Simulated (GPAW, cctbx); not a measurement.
# Reading charge transfer from structure factors

MgNi3C, Pm-3m (no. 221), a = 3.8330 Å, b = 3.8330 Å, c = 3.8330 Å, α = 90.00°, β = 90.00°, γ = 90.00°.

```
atom  mult.    x    y    z
 Ni1      3    0  1/2  1/2
 Mg1      1    0    0    0
  C1      1  1/2  1/2  1/2
```

The structure was built from the perovskite structure type, with a starting volume within about 10 % of a database entry's, and then relaxed; it need not be the stable form.

Absolute values of the static structure factors of the conventional cell from DFT (PBE, GPAW) against free spherical atoms, in electrons:

```
hkl  d (Å)  free atoms  crystal
010  3.833       19.43    19.83
011  2.710        9.91     9.95
111  2.213       68.52    68.51
020  1.917       70.46    70.62
021  1.714       13.91    13.98
121  1.565        8.42     8.34
022  1.355       57.92    57.98
122  1.278       11.48    11.51
030  1.278       11.48    11.25
031  1.212        7.25     7.37
```

**Question.** Which way does charge move, and which reflections show it best?

Project each element's phase sum on the total phase. |F| rises if density moves to atoms that scatter in phase and falls if it moves to atoms that scatter against it; the rule is for low angles, since changes of shape take over beyond. Where all elements are in phase the terms compete, and the compactness of the donor's and the acceptor's density matters too.

| hkl | Ni in phase | Mg in phase | C in phase | change (e) | (%) |
| --- | --- | --- | --- | --- | --- |
| 010 | +1.0 | -1.0 | +1.0 | +0.40 | +2.1 |
| 011 | +1.0 | -1.0 | -1.0 | +0.04 | +0.4 |
| 111 | +3.0 | +1.0 | -1.0 | -0.01 | 0.0 |
| 020 | +3.0 | +1.0 | +1.0 | +0.16 | +0.2 |
| 021 | +1.0 | -1.0 | +1.0 | +0.07 | +0.5 |
| 121 | +1.0 | -1.0 | -1.0 | -0.07 | -0.9 |
| 022 | +3.0 | +1.0 | +1.0 | +0.06 | +0.1 |
| 122 | +1.0 | -1.0 | +1.0 | +0.03 | +0.2 |

Low-angle reflections that set elements apart and change by more than 0.05 e: 010 and 021 (011 and 111 hardly move and tell little). The signs fit a gain of density on Ni and C and a loss on Mg. The best witness is 010, +2.1 %, where C enters with +1.0. The real-space density agrees: Voronoi charges Ni -0.02, Mg +0.33, C -0.26 e. The shortest bond, Ni–C, has Δρ = +0.05 e/Å³ at its midpoint, low for a shared bond; with the charge transfer this is a polar contact.

Run times and hardware (MgNi3C), on shared hosts:

| program | run | level | atoms | k-mesh | cutoff | hardware | wall time |
| --- | --- | --- | --- | --- | --- | --- | --- |
| GPAW | relaxation | PBE, spin-polarised | 5 | 5×5×5 | 670 eV | 4 MPI ranks of Arm Neoverse V1 | 48 s |
| GPAW | SCF and density | PBE, spin-polarised | 5 | 6×6×6 | 550 eV | 4 MPI ranks of Arm Neoverse V1 | 26 s |
| cctbx | structure factors | – | – | – | – | 1 thread of Arm Neoverse V1 | 0.27 s |

Each time is that of one step. Some steps read the files of earlier runs, which need not all be listed here.

[Outputs are excerpts: Python notices, other lines and further rows are left out; steps that failed or that the build refused (PBEsol, TPSS) are not shown.]

[Logs are printed without paths, hosts, clocks, repeated set-up lines and the standing remarks that a program may print on its own settings, such as how far it seeks lower states.]
